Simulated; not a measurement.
**Quasiparticle gap of MoS2/MoS2 (multilayer of trigonal-prismatic sheets)**

Wanted: the gap of MoS2/MoS2 (multilayer of trigonal-prismatic sheets) with a many-body correction, and the time that it takes.

Main program and level: unnamed code; PBE, then G0W0 on it, plane waves, PAW.

**1. The structure**

The cell holds 6 atoms: 2 Mo and 4 S. Cell: a = 3.152 Å, b = 3.152 Å, c = 41.600 Å, α = 90.0°, β = 90.0°, γ = 120.0°. Regions: layer 1 (MoS2), 3 atoms (1 Mo and 2 S); layer 2 (MoS2), 3 atoms (1 Mo and 2 S). Vacuum lies along c.

The structure was relaxed with PBE-D3(BJ). The runs that relaxed it are not among those shown. The default PAW set here is soft_2. Its files were made with PBE. The Coulomb interaction is cut off across the vacuum.

**2. Bands along the symmetry lines**

Levels along a band path and on the mesh show where this functional puts the band edges.

This step: DFT, PBE, plane waves, PAW.

File input.yaml:

```yaml
crystal:
  lattice:
    - [3.1517644627, 0.0, 0.0]
    - [-1.5758822313, 2.7295080914, 0.0]
    - [0.0, 0.0, 41.6]
  atoms:
    - { symbol: Mo, position: [0.3333333333, 0.6666666667, 0.4271354801] }
    - { symbol: S, position: [0.6666666667, 0.3333333333, 0.4647836221] }
    - { symbol: S, position: [0.6666666667, 0.3333333333, 0.3894521398] }
    - { symbol: Mo, position: [0.6666666667, 0.3333333333, 0.5728645199] }
    - { symbol: S, position: [0.3333333333, 0.6666666667, 0.6105478602] }
    - { symbol: S, position: [0.3333333333, 0.6666666667, 0.5352163779] }
  periodic: [true, true, false]
kpoints:
  mp_grid: { grid: [9, 9, 1] }
  band_path:
    path:
      - [0, 0, 0]
      - [0.5, 0, 0]
      - [0.3333333333333, 0.3333333333333, 0]
      - [0, 0, 0]
    npoints: 10
hamiltonian:
  xc: pbe
scf:
  occupations: { method: fermi_dirac, width: 0.02 }
  n_extra_bands: 6
output:
  eigenvalues: true
  write_density: true
  write_potential: true
  elf: true
  volumetric_format: npy
```

On the command line:

```bash
$ dft run input.yaml --threads 3 --pin off --max-ram 92160MiB --backend cuda --events-out ev --progress --plain --runs-dir out --devices 1 --max-vram 13GiB  # rebuilt from the run's record
```

Numbers of over 12 decimals in the logs are rounded to 6 here.

The log of the run:

```text
scf.n_extra_bands = 6 over 26 filled bands (N_el = 52.0): the run solves 32 bands
GPUs: using 1 of 1 available (devices: 1).
Engine: dft, x86_64-unknown-linux-gnu
Pseudopotentials: kind: paw
Pseudopotential: Mo, paw, valence charge 14, recommended cutoff 420 eV (normal), Mo.paw
Pseudopotential: S, paw, valence charge 6, recommended cutoff 420 eV (normal), S.paw
Functional definition: PBE
  parameter kappa = 0.804
  parameter beta = 0.066725
  exchange = pbe_x(kappa = kappa, mu = beta*pi^2/3)
  correlation = pbe_c(beta = beta)
device memory: the entry about to start is reckoned to put 3.1 GiB on a device that reports 28.4 GiB free (of which the cap on the GPU budget leaves the run 13.0 GiB)
GPU FFT provider: cuFFT
GPU libraries: cuBLAS 13.8.2, cuFFT 12.4.0, cuSOLVER 12.3.4
Crystal: 6 atoms, lattice volume = 357.875 Å³
Basis set: ecut = 420 eV, 6919 PW (Γ)
Bands: 32, of which v1, the nominal top of the filled ones, is band 26 counted from 1 (25 counted from 0)
Symmetry: 12 space group operations
Space group: P-3m1 (ITA 164), of the structure as read, at distance tolerance 7.1e-5 Å
k-points: 12 of 81
Non-local potential: Mo, projectors of the file, l = 0: 3, l = 1: 2, l = 2: 2, l = 3: 1
Non-local potential: S, projectors of the file, l = 0: 2, l = 1: 2, l = 2: 2
PAW form: soft (Blöchl's): semilocal exchange-correlation on the pseudo side does not see the compensation charge
PAW one-centre angular grid: Mo, 590 points (default); XC on 64 Gauss nodes
PAW one-centre angular grid: S, 110 points (default); XC on 64 Gauss nodes
Initial density: superposition of atomic densities (neutral atoms: chi_scale 0, normalization atom), corrected by the library's trained network
Initial wavefunctions: pseudopotential atomic-orbital guess
GPU buffer pool allocated for 165888 grid points (all kernels)
GPU transforms: local potential and band sums: pruned to the plane-wave sphere, on 24×24×288
Functional: x = pbe(κ = 0.804, μ = 0.219515), c = pbe(β = 0.066725)
SCF iter   1: F=—  HF=-13525.538443 eV  |F-HF|=—  |Δ(HF+E_count)|=         —  Δρ=3.22e-3  dr2=8.38e-2  ethr=1.77e-3  ⟨swp⟩=15.8  Hψ=3123  notcnv=0
preconditioner: auto → Resta (q_TF=auto, 1.978 Å⁻¹)  ε∞=3.3  [insulator: Δε(μ)=1.255 eV  Ē_g=7.787 eV  σ=0.020 eV  W_gap=1.00  n_scr=26 (ndim 8)  ℏωp=11.8 eV  f_vac=0.691  D(μ)=0.00/eV (n_scr^D=0)  ε∞_Penn≈3.3  vacuum switching on, ρ_ref=4.4e-3 e/Å³]
SCF iter   2: F=—  HF=-13525.549805 eV  |F-HF|=—  |Δ(HF+E_count)|=   1.14e-2  Δρ=2.31e-3  dr2=8.35e-2  ethr=1.61e-4  ⟨swp⟩=4.8  Hψ=942  notcnv=0
SCF iter   3: F=—  HF=-13525.543743 eV  |F-HF|=—  |Δ(HF+E_count)|=   6.06e-3  Δρ=1.47e-3  dr2=1.96e-3  ethr=1.61e-4  ⟨swp⟩=2.8  Hψ=623  notcnv=0
SCF iter   4: F=—  HF=-13525.547735 eV  |F-HF|=—  |Δ(HF+E_count)|=   3.99e-3  Δρ=3.01e-4  dr2=8.37e-4  ethr=3.76e-6  ⟨swp⟩=3.5  Hψ=1046  notcnv=0
SCF iter   5: F=—  HF=-13525.547807 eV  |F-HF|=—  |Δ(HF+E_count)|=   7.12e-5  Δρ=8.12e-5  dr2=7.84e-5  ethr=1.61e-6  ⟨swp⟩=2.8  Hψ=685  notcnv=0
SCF iter   6: F=—  HF=-13525.547984 eV  |F-HF|=—  |Δ(HF+E_count)|=   1.77e-4  Δρ=3.73e-5  dr2=4.99e-6  ethr=1.51e-7  ⟨swp⟩=3.2  Hψ=727  notcnv=0
SCF iter   7: F=—  HF=-13525.547988 eV  |F-HF|=—  |Δ(HF+E_count)|=   4.38e-6  Δρ=1.68e-5  dr2=4.54e-6  ethr=9.59e-9  ⟨swp⟩=3.2  Hψ=856  notcnv=0
SCF iter   8: F=—  HF=-13525.547987 eV  |F-HF|=—  |Δ(HF+E_count)|=   4.95e-7  Δρ=5.65e-6  dr2=6.13e-7  ethr=8.74e-9  ⟨swp⟩=2.5  Hψ=615  notcnv=0
SCF iter   9: F=-13525.547987 eV  HF=-13525.547987 eV  |F-HF|=8.60e-9  |Δ(HF+E_count)|=   5.25e-8  Δρ=9.49e-7  dr2=1.03e-8  ethr=1.92e-10  ⟨swp⟩=4.7  Hψ=1723  notcnv=0
SCF 1 converged in 9 iterations: F = -13525.547987 eV  dr2 = 1.03e-8
  greatest PAW one-centre occupation: 0.998 electrons in one spin orbital (limit 2), on the Mo atom at site 3 (counted from 0), in its partial waves of l = 0
device memory: the entry about to start is reckoned to put 3.9 GiB on a device that reports 28.2 GiB free (of which the cap on the GPU budget leaves the run 13.0 GiB)
NSCF: frozen V_eff on 31 k-points
WARN: The output density's exchange-correlation potential varies sharply where the density is thin. Do not read a vacuum level from v_tot or v_xc, or from such a field of the output density. On a cell that repeats whose density bears no net charge and no dipole along the vacuum's axis use v_es (v_loc + v_h of the components); under efield.dipole_correction with no amplitude use v_es + v_field, which holds any externa [...]
SCF converged after 9 iterations
Free energy (F): -13525.547987 eV
Harris-Foulkes:  -13525.547987 eV  (|F-HF|=8.60e-9)
Internal energy: -13525.547987 eV  (E = F + TS)
E sigma→0 (E₀):  -13525.547987 eV
Fermi energy:    -4.811568 eV
--- Per-component energies (eV) ---
  E_band       = -1152.420479
  E_kinetic    = 1313.402535
  E_local      = -192783.511274  (includes V_loc(G=0)·N_el)
  E_nonlocal   = 398.407388
  E_hartree    = 95518.402618
  E_xc         = -757.540165
  E_vxc        = -810.718047  (∫ρ·V_xc dr)
  E_paw        = -8803.141590  (= ΣΔE_a)
  E_vpaw       = -306.784168  (= ΣTr[D̂ρ^β])
  E_aug_tail   = 0.000080  (compensation charges beyond the density's cutoff)
  E_ewald      = 91588.432421
  E_smearing   = -0.000000  (= −TS)
  E_closure    = 0.000000  (closes the sum)
  Σ components = -13525.547987   (vs F -13525.547987, Δ=0.00e0)
--- Band table (eV; the first three rows and the last of 12) ---
  k-point 0: bands = [... 22 lower, -7.3618, -7.2087, -6.1878, -5.4267, -3.1040, -3.1040, -3.0805, -3.0805, ... 2 higher]
  k-point 1: bands = [... 22 lower, -7.1944, -6.7828, -6.2257, -5.7057, -3.3175, -3.2844, -3.2798, -3.1388, ... 2 higher]
  k-point 2: bands = [... 22 lower, -7.3543, -6.9723, -6.5659, -6.4818, -3.8801, -3.5171, -3.5075, -3.3712, ... 2 higher]
  k-point 11: bands = [... 22 lower, -8.0710, -8.0710, -5.9817, -5.8822, -4.1393, -4.1393, -3.2096, -2.6221, ... 2 higher]
```

Elapsed: 10 s, on 1 × NVIDIA H100 80GB HBM3 (shared by 6 runs) with 3 threads of AMD EPYC 7R13 (Zen 3), shared host; peak memory 0.99 GiB.

Numbers from this step:

```
filled bands                    : 26
gap                             : 1.214 eV
valence top at                  : Γ
conduction bottom at            : k = (0.167, 0.167, 0.000)
least direct gap                : 1.743 eV
cell height                     : 41.60 Å
thickness between outer atoms   : 9.198 Å
ionisation potential (top face) : 5.427 eV
electron affinity (top face)    : 4.213 eV
```

Over mesh and path the gap is 1.214 eV, from k = Γ to k = (0.167, 0.167, 0.000). The least direct gap found is 1.743 eV, at k = (0.333, 0.333, 0.000). On the 9×9×1 mesh alone the same run gives 1.285 eV, so that mesh misses an edge of PBE: 1.285 − 1.214 = +0.071 eV. The program's warnings for this run: xc potential rough in thin density.

The electronic bands at the labelled points (eV, zero at the top of the highest nominally filled band):

| point | band 23 | band 24 | band 25 | band 26 | band 27 | band 28 | band 29 | band 30 |
| --- | --- | --- | --- | --- | --- | --- | --- | --- |
| Γ | -1.94 | -1.78 | -0.76 | 0.00 | 2.32 | 2.32 | 2.35 | 2.35 |
| halfway | -2.03 | -1.67 | -1.29 | -1.22 | 1.52 | 1.84 | 1.92 | 1.98 |
| M | -1.47 | -1.35 | -1.19 | -1.12 | 1.84 | 1.87 | 2.29 | 2.44 |
| halfway | -2.57 | -2.29 | -0.86 | -0.75 | 1.71 | 1.77 | 2.54 | 2.66 |
| K | -2.64 | -2.64 | -0.56 | -0.46 | 1.29 | 1.29 | 2.22 | 2.80 |
| halfway | -1.59 | -1.51 | -1.31 | -1.29 | 1.21 | 1.64 | 1.98 | 2.12 |
| Γ | -1.94 | -1.78 | -0.76 | 0.00 | 2.32 | 2.32 | 2.35 | 2.35 |

Valence density in the ca plane at fractional y = 0.333, with atoms of S and Mo within 0.2 Å of it. It is the smooth field of the valence electrons, not physical close to the nuclei.

Ten steps, logarithmic in the rise over the least value, from '0' (0.0 e/Å³) to '9' (6.5 e/Å³), each cell a mean:
```
00000000000000001245555433455553211233446775
00000000000000001356565433466565311123469997
00000000000000001356356433465465311122479998
00000000000000001356565433456565311123468997
00000000000000000235554444455543211234446665
00000000000000000123333455433322112344443334
00000000000000000012233455433221112345443333
00000000000000000123344444444332112344444444
```
Columns run along c (16.0 Å, from fractional 0.22 to 0.60 of the cell), rows up along a (3.2 Å). Atoms in or near the plane, at fractional coordinates: S at (0.46, 0.67), S at (0.39, 0.67), Mo at (0.57, 0.67).

ELF in the ca plane at fractional y = 0.333, with atoms of S and Mo within 0.2 Å of it. It is the smooth field of the valence electrons, not physical close to the nuclei.

Ten even steps from '0' (0.00) to '9' (0.94), each cell a mean:
```
00000000000000135888887422478888401345424652
00000000000000258998458522675489810012247775
00000000000001368996027622661179820011267467
00000000000000258998568522686589710123247775
00000000000000025788887322478887301356423542
00000000000000000234543233235542004777742224
00000000000000000001121243112110015788763235
00000000000000001245653222235653003677742223
```
Columns run along c (16.0 Å, from fractional 0.22 to 0.60 of the cell), rows up along a (3.2 Å). Atoms in or near the plane, at fractional coordinates: S at (0.46, 0.67), S at (0.39, 0.67), Mo at (0.57, 0.67).

[end of part 1 of 2]

[Paths, hosts, dates, memory and timing lines, banners, echoed tables and standing remarks are left out of the program output.]

[Logs are printed without paths, hosts, clocks, repeated set-up lines and the standing remarks that a program may print on its own settings, such as how far it seeks lower states.]

[Runs of the session that timed out or met a known fault of the program may be left out.]

[Cells called generated may have been cut or substituted from an entry of the Crystallography Open Database or the Materials Project.]

[Hosts, paths, dates, database ids (printed as entryN), source tags and the programs' standing remarks are cut or masked in the printed files.]
